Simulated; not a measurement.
# Calculated records

### (MgO)2(LiF)1 [001] superlattice, started as rocksalt type: phonons and vibrational spectra

It takes space group I4/mmm (No. 139, tetragonal). The conventional cell has a = 2.901 Å, b = 2.901 Å, c = 12.304 Å, α = 90.00°, β = 90.00°, γ = 90.00°. Nearest to F lie 2 Mg at 2.05 Å and 4 Li at 2.05 Å. Nearest to Li lie 2 O at 2.01 Å and 4 F at 2.05 Å. Nearest to Mg lie 1 F at 2.05 Å and 5 O at 2.05 to 2.09 Å. O has 1 Li at 2.01 Å and 5 Mg at 2.05 to 2.09 Å nearest. Farther neighbours and most contacts between anions are not listed.

* method: DFT LDA, scalar-relativistic, plane waves, PAW
* program: unnamed code
* settings of one run: cutoff 420 eV, 8×8×8 k-mesh, fixed occupations
* cost: 3 runs, 1.9 min in all on 8 threads of AMD EPYC 9R45, shared host (the runs of this entry)
* notes: The structure was built from a prototype and need not be the compound’s stable phase. The program’s warnings: symmetry narrowed by fft grid. The starting cell was built on a prototype and not taken from a measurement, so the phase need not exist. With the macroscopic field of the longitudinal modes the top of the zone-centre spectrum lies at 720 cm⁻¹, against 546 cm⁻¹ without it. These are harmonic frequencies at zero temperature: anharmonic shifts, linewidths and thermal expansion are left out.
* space group after relaxation (within 0.01 Å): I4/mmm
* volume per atom: 8.63 Å³
* gap on the k-mesh: 5.46 eV
* highest optical mode at the zone centre (no LO-TO term): 546 cm⁻¹
* top of the zone-centre spectrum with the field: 720 cm⁻¹
* lowest optical zone-centre mode: 221 cm⁻¹
* mean high-frequency dielectric constant: 2.82
* mean static dielectric constant: 9.86
* largest Born charge (third of the trace): 1.92 e
* imaginary modes at Γ (the only wavevector solved): none

The structure is stable against zone-centre distortions, since no mode there is imaginary; runs at other wavevectors are not part of this account. Without the field, the optical modes at Γ span 221 to 546 cm⁻¹.

[Hosts, paths, dates, database ids (printed as entryN), source tags and the programs' standing remarks are cut or masked in the printed files.]
